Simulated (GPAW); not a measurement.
Computed results, one entry a study.

### A carbon nanotube (5, 5); a Mn atom over a ring: transmission at several levels

The cell holds 241 atoms: 240 C and 1 Mn. Its edges and angles: a = 14.780 Å, b = 14.780 Å, c = 29.514 Å, α = 90.0°, β = 90.0°, γ = 90.0°. Regions: left lead, 100 atoms (100 C); channel, 41 atoms (40 C and 1 Mn); right lead, 100 atoms (100 C). Vacuum lies along a and b. The structure is stacked along c, and the current runs across the ab planes.

```
method                                             : GPAW LCAO, PAW setups; Landauer transmission from Green's functions with principal layers (ASE), zero bias (and 1 further level or step)
program                                            : GPAW 26.7.0
settings of one run                                : szp(dzp) basis, PBE, grid spacing 0.18 Å, smearing width 0.1 eV, energies (-2, 2, 0.05) eV, broadening 0.0001 eV, 1×1×3 SCF mesh, 15 k-points along the leads, period 7.37854 Å, temperature 77 K, bias (0.1, 0.2, 0.5, 1, 1.5, 2) V, collinear spin, repeats 2, starting moments on C and Mn, summing to 7 μB
cost                                               : 4 runs, 4.9 h in all on 1 thread of Arm Neoverse V1, shared host (the runs of this entry)
notes                                              : The currents use the zero-bias T(E) throughout, which holds only while the bias is small against the distance to the nearest feature. One magnetic start was tried; another order may lie lower.
conductance                                        : 1.57 G₀
transmission at the Fermi level, mean of the spins : 1.61
thermopower                                        : 4.11 μV/K
```

In the szp basis the junction conducts 1.57 G₀ at 77 K, with T = 1.61 as the mean of the two spins at the Fermi level; the sz basis reaches that conductance within 10 %. The geometry was built from estimated bond lengths and not relaxed, so the numbers describe this model structure.

[Logs are printed without paths, hosts, clocks, repeated set-up lines and the standing remarks that a program may print on its own settings, such as how far it seeks lower states.]

[Hosts, paths, dates, database ids (printed as entryN), source tags and the programs' standing remarks are cut or masked in the printed files.]
